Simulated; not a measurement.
# A GaAs/AlAs heterostructure: alignment and tunnelling, part 2 of 3

Aim: the band alignment of GaAs/AlAs and what a thin layer of the second crystal passes. The lead is GaAs zinc blende(111) and the layer set into it AlAs zinc blende(111), on a common net of side 4.066 Å (+0.0 % and +0.4 % against typed lattice constants near PBE's). Layer spacings come from each crystal relaxed along the normal on that net, and the joins take bond lengths estimated from both crystals. The first steps treat the bulk crystals alone. A measured valence offset exists (0.57 eV, GaAs higher) and is compared at the end.

PBE DFT, plane waves, PAW files (the session's first sound run).

So far, slowest decay in the lead, at its filling level (Å⁻¹): step 6 (transmission through the layer, stack GaAs 12 / AlAs 2 …) 0.0088.

## 7. Transmission through the layer, stack GaAs 12 / AlAs 4, barrier thickness 6.6 Å

System of this step: GaAs (12) / AlAs (4). The cell holds 16 atoms: 8 As, 6 Ga and 2 Al. Cell: a = 4.066 Å, b = 4.066 Å, c = 26.571 Å, α = 85.6°, β = 94.4°, γ = 120.0°. Regions: 0: GaAs, 12 atoms (6 As and 6 Ga); 1: AlAs, 4 atoms (2 As and 2 Al). The structure's axis is c.

A thicker layer on the same net, with the same lead.

The input, input.yaml:

```yaml
crystal:
  lattice:
    - [4.066, 0.0, 0.0]
    - [-2.033, 3.5212592918, 0.0]
    - [-2.033, 1.1737530973, 26.4667438408]
  atoms:
    - { symbol: As, position: [0.0, 0.0, 0.0] }
    - { symbol: Ga, position: [0.343710821, 0.656289179, 0.031132463] }
    - { symbol: As, position: [0.3750360147, 0.6249639853, 0.1251080442] }
    - { symbol: Ga, position: [0.7187468357, 0.2812531643, 0.1562405072] }
    - { symbol: As, position: [0.7500720295, 0.2499279705, 0.2502160885] }
    - { symbol: Ga, position: [0.0937828505, -0.0937828505, 0.2813485515] }
    - { symbol: As, position: [0.1251080442, -0.1251080442, 0.3753241327] }
    - { symbol: Ga, position: [0.4688188652, 0.5311811348, 0.4064565957] }
    - { symbol: As, position: [0.500144059, 0.499855941, 0.5004321769] }
    - { symbol: Ga, position: [0.84385488, 0.15614512, 0.5315646399] }
    - { symbol: As, position: [0.8751800737, 0.1248199263, 0.6255402212] }
    - { symbol: Ga, position: [0.2188908947, -0.2188908947, 0.6566726842] }
    - { symbol: As, position: [0.2502382994, -0.2502382994, 0.7507148981] }
    - { symbol: Al, position: [0.5938865838, 0.4061134162, 0.7816597515] }
    - { symbol: As, position: [0.6251302551, 0.3748697449, 0.8753907654] }
    - { symbol: Al, position: [0.9687785396, 0.0312214604, 0.9063356188] }
kpoints:
  mp_grid: { grid: [8, 8, 1] }
scf:
  occupations: { method: fermi_dirac, width: 0.02585 }
  max_iter: 120
hamiltonian:
  xc: pbe
output:
  eigenvalues: true
  transmission:
    leads: [[5, 7]]
    kpoints: [[0.0, 0.0]]
    e_range: [-1.57, 2.03]
    de: 0.04
  write_potential: true
  write_density: true
  volumetric_format: npy
  elf: true
```

The run is started by

```sh
$ dft run input.yaml --threads 4 --pin off --max-ram 16384MiB --backend cpu --events-out ev --progress --plain --runs-dir out
```

The job ended after 32 s (4 threads of Arm Neoverse V2, shared host; peak memory 1.6 GiB).

Numbers from this step:

| Item | Value |
| --- | --- |
| free energy | -62628.3622 eV |
| Fermi energy | 7.409 eV |
| potential step in the lower lead | 2 meV |

One spin. The transmission, mean over the listed wavevectors by energy, zero at the Fermi level:

energy (eV), transmission, mean over the listed wavevectors and a bar:
```
    -1.57       0.84 #########
    -1.49       0.84 #########
    -1.37       0.83 #########
    -1.29       0.82 #########
    -1.17       2.55 ###########################
    -1.09       2.81 ##############################
    -0.97       2.61 ############################
    -0.89       2.36 #########################
    -0.81       2.08 ######################
    -0.69       1.70 ##################
    -0.61       1.49 ################
    -0.49       1.22 #############
    -0.41       1.08 ############
    -0.29       0.91 ##########
    -0.21       0.81 #########
    -0.13       0.00 
    -0.01       0.00 
     0.07       0.62 #######
     0.19       0.70 ########
     0.27       0.72 ########
     0.39       0.73 ########
     0.47       0.74 ########
     0.59       0.75 ########
     0.67       0.78 ########
     0.71       0.78 ########
     0.75       0.76 ########
     0.87       0.68 #######
     0.95       0.61 ######
     1.07       0.46 #####
     1.15       0.32 ###
     1.27       0.00 
     1.35       0.00 
     1.43       0.00 
     1.55       0.00 
     1.63       0.00 
     1.75       0.00 
     1.83       0.00 
     1.95       0.00 
     2.03       0.00
```

ELF in the ca plane at fractional y = 0.000, with atoms of As and Al within 0.2 Å of it. It is the smooth field of the valence electrons, not physical close to the nuclei.

Ten even steps from '0' (0.01) to '9' (0.73), each cell a mean:
```
25873000001110013665433456778741000233333479
78973000233322135899863213455421001343223489
99852013566533357899973000112110001343212489
77532125787433468888873000011110001343323479
44332246897433468889973101234421000233333357
33332235887533357899973224677752000123332223
66532123566432235898643467788873000012211001
99852001233321013554323589867885100011110000
89973000001000002332012599746885100011110001
46874000000000001331002599757885100012221113
24874000000000001332123588888873000123333347
```
Columns run along c (16.0 Å, from fractional 0.00 to 0.60 of the cell), rows up along a (4.1 Å). Atoms in or near the plane, at fractional coordinates: As at (0.00, 0.00).

Valence density in the ca plane at fractional y = 0.000, with atoms of As and Al within 0.2 Å of it. It is the smooth field of the valence electrons, not physical close to the nuclei.

Values in units of 1e0 e/Å³, 6 rows by 16 columns, each cell a mean:
```
5.2 0.1 0.0 0.1 0.1 0.1 0.2 0.4 0.1 0.2 0.2 0.1 0.0 0.3 0.7 0.3
0.4 0.1 0.1 0.2 0.2 0.1 0.4 0.3 0.1 0.0 0.1 0.0 0.1 0.5 1.3 0.3
0.2 0.1 0.1 0.3 0.3 0.2 0.4 0.3 0.1 0.1 0.1 0.0 0.0 0.2 0.3 0.1
0.2 0.1 0.1 0.2 0.2 0.1 0.3 0.4 0.2 0.3 0.5 0.1 0.0 0.1 0.1 0.0
0.7 0.1 0.0 0.1 0.0 0.0 0.3 4.0 0.5 2.1 2.9 0.1 0.0 0.1 0.0 0.0
9.6 0.2 0.0 0.0 0.0 0.0 0.3 4.2 0.5 1.1 1.3 0.1 0.0 0.1 0.1 0.1
```
Columns run along c (16.0 Å, from fractional 0.00 to 0.60 of the cell), rows up along a (4.1 Å). Atoms in or near the plane, at fractional coordinates: As at (0.00, 0.00).

Electrostatic potential energy in the ca plane at fractional y = 0.000, with atoms of As and Al within 0.2 Å of it. With pseudopotentials it is smooth inside the atoms' cores, unlike the true potential.

Values in eV, 6 rows by 16 columns, each cell a mean:
```
 9 11  9 -5 -1 -1 -4  6 11 11 11 11  2 -5 -3 -2
10 11  8 -9 -3 -2 -5  6 11 10 10 11  7 -2  5  5
10 11  9  1  5  7  2  6  9  5  8 10  9  8 10 10
 5 11 11 10 10 10  0 -2  7 -5  6 10  9  9 10 10
-2 11 11 10 11 10  1  0  8  3  8 10  9  3  6  3
 2 11 11  8  8  7  1  8 10 10 10 11  4 -7 -2  0
```
Columns run along c (16.0 Å, from fractional 0.40 to 1.00 of the cell; values clipped at the 3rd and 97th percentile), rows up along a (4.1 Å). Atoms in or near the plane, at fractional coordinates: Al at (0.91, 0.97).

At the listed wavevectors the lead's channels close after -0.17 eV and open again at +0.03 eV (grid energies). At +0.23 eV, 0.2 eV over the upper of these grid energies, the mean transmission is 0.71, and at -0.37 eV it is 1.0. In the worse lead the potential repeats within 2 meV, which the program lets pass.

## 8. Transmission through the layer, stack GaAs 12 / AlAs 6, barrier thickness 9.9 Å

System of this step: GaAs (12) / AlAs (6). The cell holds 18 atoms: 9 As, 6 Ga and 3 Al. Its edges and angles: a = 4.066 Å, b = 4.066 Å, c = 29.767 Å, α = 90.0°, β = 90.0°, γ = 120.0°. Regions: 0: GaAs, 12 atoms (6 As and 6 Ga); 1: AlAs, 6 atoms (3 As and 3 Al). The structure's axis is c.

The input, input.yaml:

```yaml
crystal:
  lattice:
    - [4.066, 0.0, 0.0]
    - [-2.033, 3.5212592918, 0.0]
    - [0.0, 0.0, 29.7665080835]
  atoms:
    - { symbol: As, position: [0.0, 0.0, 0.0] }
    - { symbol: Ga, position: [0.3333333333, 0.6666666667, 0.0276812759] }
    - { symbol: As, position: [0.3333333333, 0.6666666667, 0.1112392004] }
    - { symbol: Ga, position: [0.6666666667, 0.3333333333, 0.1389204764] }
    - { symbol: As, position: [0.6666666667, 0.3333333333, 0.2224784009] }
    - { symbol: Ga, position: [0.0, 0.0, 0.2501596768] }
    - { symbol: As, position: [0.0, 0.0, 0.3337176013] }
    - { symbol: Ga, position: [0.3333333333, 0.6666666667, 0.3613988773] }
    - { symbol: As, position: [0.3333333333, 0.6666666667, 0.4449568018] }
    - { symbol: Ga, position: [0.6666666667, 0.3333333333, 0.4726380777] }
    - { symbol: As, position: [0.6666666667, 0.3333333333, 0.5561960022] }
    - { symbol: Ga, position: [0.0, 0.0, 0.5838772781] }
    - { symbol: As, position: [0.0, 0.0, 0.6674944488] }
    - { symbol: Al, position: [0.3333333333, 0.6666666667, 0.6950089125] }
    - { symbol: As, position: [0.3333333333, 0.6666666667, 0.7783493812] }
    - { symbol: Al, position: [0.6666666667, 0.3333333333, 0.805863845] }
    - { symbol: As, position: [0.6666666667, 0.3333333333, 0.8892043136] }
    - { symbol: Al, position: [0.0, 0.0, 0.9167187774] }
kpoints:
  mp_grid: { grid: [8, 8, 1] }
scf:
  occupations: { method: fermi_dirac, width: 0.02585 }
  max_iter: 120
hamiltonian:
  xc: pbe
output:
  eigenvalues: true
  transmission:
    leads: [[5, 7]]
    kpoints: [[0.0, 0.0]]
    e_range: [-1.57, 2.03]
    de: 0.04
  write_potential: true
  write_density: true
  volumetric_format: npy
```

It took 22 s on 4 threads; peak memory 1.5 GiB.

At the listed wavevectors the lead's channels close after -0.17 eV and open again at -0.01 eV (grid energies). At +0.19 eV, 0.2 eV over the upper of these grid energies, the mean transmission is 0.46, and at -0.37 eV it is 0.62. In the worse lead the potential repeats within 1.7 meV, which the program lets pass.

## 9. Transmission through the layer, stack GaAs 12 / AlAs 8, barrier thickness 13.2 Å

System of this step: GaAs (12) / AlAs (8). The cell holds 20 atoms: 10 As, 6 Ga and 4 Al. Cell: a = 4.066 Å, b = 4.066 Å, c = 33.149 Å, α = 93.5°, β = 86.5°, γ = 120.0°. Regions: 0: GaAs, 12 atoms (6 As and 6 Ga); 1: AlAs, 8 atoms (4 As and 4 Al). The structure's axis is c.

The input, input.yaml:

```yaml
crystal:
  lattice:
    - [4.066, 0.0, 0.0]
    - [-2.033, 3.5212592918, 0.0]
    - [2.033, -1.1737530973, 33.0662723262]
  atoms:
    - { symbol: As, position: [0.0, 0.0, 0.0] }
    - { symbol: Ga, position: [0.3250270355, 0.6749729645, 0.0249188936] }
    - { symbol: As, position: [0.2999538772, 0.7000461228, 0.1001383684] }
    - { symbol: Ga, position: [0.6249809127, 0.3750190873, 0.125057262] }
    - { symbol: As, position: [0.5999077544, 0.4000922456, 0.2002767368] }
    - { symbol: Ga, position: [-0.0750652101, 0.0750652101, 0.2251956304] }
    - { symbol: As, position: [-0.1001383684, 0.1001383684, 0.3004151051] }
    - { symbol: Ga, position: [0.2248886671, 0.7751113329, 0.3253339988] }
    - { symbol: As, position: [0.1998155088, 0.8001844912, 0.4005534735] }
    - { symbol: Ga, position: [0.5248425443, 0.4751574557, 0.4254723672] }
    - { symbol: As, position: [0.499769386, 0.500230614, 0.5006918419] }
    - { symbol: Ga, position: [-0.1752035785, 0.1752035785, 0.5256107356] }
    - { symbol: As, position: [-0.2002945147, 0.2002945147, 0.6008835441] }
    - { symbol: Al, position: [0.1247825759, 0.8752174241, 0.6256522722] }
    - { symbol: As, position: [0.0997746695, 0.9002253305, 0.7006759915] }
    - { symbol: Al, position: [0.4248517601, 0.5751482399, 0.7254447196] }
    - { symbol: As, position: [0.3998438537, 0.6001561463, 0.8004684389] }
    - { symbol: Al, position: [-0.2750790557, 0.2750790557, 0.825237167] }
    - { symbol: As, position: [-0.3000869621, 0.3000869621, 0.9002608863] }
    - { symbol: Al, position: [0.0249901285, 0.9750098715, 0.9250296145] }
kpoints:
  mp_grid: { grid: [8, 8, 1] }
scf:
  occupations: { method: fermi_dirac, width: 0.02585 }
  max_iter: 120
hamiltonian:
  xc: pbe
output:
  eigenvalues: true
  dos: { projected: true, e_range: [-5, 7], de: 0.05 }
  transmission:
    leads: [[5, 7]]
    kpoints: [[0.0, 0.0]]
    e_range: [-1.57, 2.03]
    de: 0.04
  write_potential: true
  write_density: true
  volumetric_format: npy
checkpoint:
  write: b8.run
  compress: false
  write_wavefunctions: false
```

Run time: 55 s. Hardware: 4 threads; peak memory 2.1 GiB; 3.6 min of CPU time.

At the listed wavevectors the lead's channels close after -0.21 eV and open again at -0.01 eV (grid energies). At +0.19 eV, 0.2 eV over the upper of these grid energies, the mean transmission is 0.28, and at -0.41 eV it is 0.43. In the worse lead the potential repeats within 1.4 meV, which the program lets pass.

## 10. Side by side

Times are for 4 threads of Arm Neoverse V2, shared host. The series side by side:

| no. | barrier thickness (Å) | potential step in the lower lead (meV) | time | memory (GiB) |
| --- | --- | --- | --- | --- |
| 1 | 3.3 | 2.3 | 25 s | 1.3 |
| 2 | 6.6 | 2 | 32 s | 1.6 |
| 3 | 9.9 | 1.7 | 22 s | 1.5 |
| 4 | 13.2 | 1.4 | 55 s | 2.1 |

The runs together. Transmission, mean over the listed wavevectors against energy, zero at the Fermi level:

| energy (eV) | 3.3 | 6.6 | 9.9 | 13.2 |
| --- | --- | --- | --- | --- |
| -1.490 | 0.937 | 0.837 | 0.804 | 0.855 |
| -1.410 | 0.937 | 0.831 | 0.783 | 0.816 |
| -1.290 | 0.938 | 0.823 | 0.752 | 0.754 |
| -1.210 | 0.938 | 1.91 | 2.07 | 2.26 |
| -1.130 | 2.09 | 2.76 | 2.13 | 2.65 |
| -1.090 | 2.28 | 2.81 | 2.20 | 2.48 |
| -1.010 | 2.43 | 2.71 | 2.43 | 2.12 |
| -0.930 | 2.47 | 2.49 | 2.66 | 2.13 |
| -0.890 | 2.48 | 2.36 | 2.63 | 2.31 |
| -0.810 | 2.47 | 2.08 | 2.11 | 2.38 |
| -0.690 | 2.42 | 1.70 | 1.18 | 0.787 |
| -0.610 | 2.37 | 1.49 | 0.886 | 0.549 |
| -0.490 | 2.25 | 1.22 | 0.697 | 0.452 |
| -0.410 | 2.14 | 1.08 | 0.640 | 0.425 |
| -0.290 | 1.87 | 0.913 | 0.593 | 0.395 |
| -0.210 | 1.56 | 0.813 | 0.536 | 0.287 |
| -0.090 | 0 | 0 | 0 | 0 |
| -0.010 | 0 | 0 | 0.169 | 0.154 |
| 0.110 | 0.905 | 0.666 | 0.435 | 0.260 |
| 0.190 | 0.927 | 0.701 | 0.462 | 0.276 |
| 0.310 | 0.938 | 0.721 | 0.481 | 0.288 |
| 0.390 | 0.943 | 0.729 | 0.489 | 0.295 |
| 0.510 | 0.951 | 0.741 | 0.504 | 0.308 |
| 0.590 | 0.957 | 0.753 | 0.522 | 0.325 |
| 0.670 | 0.965 | 0.777 | 0.565 | 0.332 |
| 0.710 | 0.965 | 0.780 | 0.534 | 0.309 |
| 0.790 | 1.02 | 0.734 | 0.480 | 0.268 |
| 0.910 | 1.07 | 0.644 | 0.391 | 0.207 |
| 0.990 | 1.08 | 0.563 | 0.321 | 0.163 |
| 1.110 | 1.07 | 0.393 | 0.193 | 0.0874 |
| 1.190 | 1.04 | 0.226 | 0.0825 | 0.0245 |
| 1.310 | 0 | 0 | 0 | 0 |
| 1.390 | 0 | 0 | 0 | 0 |
| 1.510 | 0 | 0 | 0 | 0 |
| 1.590 | 0 | 0 | 0 | 0 |
| 1.710 | 0 | 0 | 0 | 0 |
| 1.790 | 0 | 0 | 0 | 0 |
| 1.910 | 0 | 0 | 0 | 0 |
| 1.990 | 0 | 0 | 0 | 0 |

## 11. Aligning the bands

This step: Band offsets by the line-up of averaged potentials, PBE DFT, plane waves, PAW files.

The middles of both crystals in the thickest stack are taken as bulk-like. The averaged potential there ties each bulk run's band edges to one scale.

The input, align.yaml:

```yaml
offset:
  left: { bulk: { run: GaAs.run }, window: [5.795, 12.418], period: 3.3112 }
  right: { bulk: { run: AlAs.run }, window: [23.443, 27.842], period: 3.2998 }
  interface: { run: b8.run, axis: 3 }
```

The run is started by

```sh
$ dft align-bands align.yaml -- --threads 4 --pin off
```

It took 0.07 s on 4 threads.

Numbers from this step:

```yaml
valence_band_offset: -0.4434 eV
conduction_band_offset: 0.8922 eV
line_up_of_the_mean_potentials: 0.1081 eV
climb_of_the_potential_across_the_left_window: 1.84e-4 eV
climb_of_the_potential_across_the_right_window: -0.004078 eV
```

The valence offset is -0.44 eV. Inside the windows the averaged potential varies by 0.0041 eV at most, within the program's limit of 0.03 eV. By hand: the valence edge lies +1.602 eV from the mean potential in the first crystal and +1.051 eV in the second, and the means differ by +0.108 eV across the join, so the offset is (+1.051) − (+1.602) + (+0.108) = -0.443 eV.

## 12. The alignment as a diagram

This step: Band alignment, PBE DFT, plane waves, PAW files.

No new run: the edges on one scale.

The band alignment (eV, zero at the valence edge of the left side):

|  | conduction bottom | valence top |
| --- | --- | --- |
| GaAs (PBE) | 0.14 | 0.00 |
| AlAs (PBE) | 1.04 | -0.44 |

## 13. Relaxing the interfaces

This step: PBE DFT, plane waves, PAW files.

The stack is relaxed at a fixed cell, since the spacings at the joins were only estimated. The total length stays as laid. The atoms in the middle of the lead are held.

Edit input.yaml of step 9 so:

```diff
@@ -29,3 +29,3 @@
 scf:
-  occupations: { method: fermi_dirac, width: 0.02585 }
+  occupations: { method: fixed }
   max_iter: 120
@@ -34,15 +34,7 @@
 output:
-  eigenvalues: true
-  dos: { projected: true, e_range: [-5, 7], de: 0.05 }
-  transmission:
-    leads: [[5, 7]]
-    kpoints: [[0.0, 0.0]]
-    e_range: [-1.57, 2.03]
-    de: 0.04
-  write_potential: true
-  write_density: true
-  volumetric_format: npy
-checkpoint:
-  write: b8.run
-  compress: false
-  write_wavefunctions: false
+  eigenvalues: false
+  forces: true
+relax:
+  f_tol: 0.03
+  max_steps: 40
+  constraints: [{ sites: [2, 3, 4, 5, 6, 7, 8, 9] }]
```

The run is started by

```sh
$ dft run input.yaml --threads 4 --pin off --max-ram 16384MiB --backend cpu --events-out ev --progress --plain --runs-dir out
```

Elapsed: 52 s, on 4 threads; peak memory 2.1 GiB; 3.4 min of CPU time.

Relaxation path:

| step | energy less that of the first step (eV) | largest force component (eV/Å) |
| --- | --- | --- |
| 1 | 0.0000 | 0.0551 |
| 2 | -0.0003 | 0.0130 |

This step gave:

| Item | Value |
| --- | --- |
| free energy | -73417.5941 eV |
| Fermi energy | 7.010 eV |

The largest force component on a free atom ends at 0.013 eV/Å.

## 14. T(E) with relaxed joins, stack GaAs 12 / AlAs 8, barrier thickness 13.2 Å

This step: PBE DFT, plane waves, PAW files; ballistic transmission by layer matching, the first crystal as both leads.

T(E) again on the relaxed positions.

The input, input.yaml:

```yaml
crystal:
  lattice:
    - [4.066, 0.0, 0.0]
    - [-2.033, 3.5212592918, 0.0]
    - [2.033, -1.1737530973, 33.0662723262]
  atoms:
    - { symbol: As, position: [7.18219e-05, -7.18219e-05, -0.000212682] }
    - { symbol: Ga, position: [0.3249976862, 0.6750023138, 0.0250081335] }
    - { symbol: As, position: [0.2999538772, 0.7000461228, 0.1001383684] }
    - { symbol: Ga, position: [0.6249809127, 0.3750190873, 0.125057262] }
    - { symbol: As, position: [0.5999077544, 0.4000922456, 0.2002767368] }
    - { symbol: Ga, position: [-0.0750652101, 0.0750652101, 0.2251956304] }
    - { symbol: As, position: [-0.1001383684, 0.1001383684, 0.3004151051] }
    - { symbol: Ga, position: [0.2248886671, 0.7751113329, 0.3253339988] }
    - { symbol: As, position: [0.1998155088, 0.8001844912, 0.4005534735] }
    - { symbol: Ga, position: [0.5248425443, 0.4751574557, 0.4254723672] }
    - { symbol: As, position: [0.4997776009, 0.5002223991, 0.5006670572] }
    - { symbol: Ga, position: [-0.1752539519, 0.1752539519, 0.5257615833] }
    - { symbol: As, position: [-0.2003585864, 0.2003585864, 0.6010804547] }
    - { symbol: Al, position: [0.124816004, 0.875183996, 0.6255542711] }
    - { symbol: As, position: [0.0997871954, 0.9002128046, 0.7006299011] }
    - { symbol: Al, position: [0.4248663583, 0.5751336417, 0.725392428] }
    - { symbol: As, position: [0.3998603136, 0.6001396864, 0.8004111395] }
    - { symbol: Al, position: [-0.2750526411, 0.2750526411, 0.82514898] }
    - { symbol: As, position: [-0.300061584, 0.300061584, 0.9001753371] }
    - { symbol: Al, position: [0.0250589, 0.9749411, 0.9248148294] }
kpoints:
  mp_grid: { grid: [8, 8, 1] }
scf:
  occupations: { method: fermi_dirac, width: 0.02585 }
  max_iter: 120
hamiltonian:
  xc: pbe
output:
  eigenvalues: true
  transmission:
    leads: [[5, 7]]
    kpoints: [[0.0, 0.0]]
    e_range: [-1.57, 2.03]
    de: 0.04
  write_potential: true
  write_density: true
  volumetric_format: npy
checkpoint:
  write: relaxed.run
  compress: false
  write_wavefunctions: false
```

Run time: 52 s. Hardware: 4 threads; peak memory 2.1 GiB; 3.4 min of CPU time.

This step gave:

* free energy: -73417.5942 eV
* Fermi energy: 7.287 eV
* potential step in the lower lead: 2.4 meV

(Part 2 of 3 ends here.)

[Logs are printed without paths, hosts, clocks, repeated set-up lines and the standing remarks that a program may print on its own settings, such as how far it seeks lower states.]

[Hosts, paths, dates, database ids (printed as entryN), source tags and the programs' standing remarks are cut or masked in the printed files.]
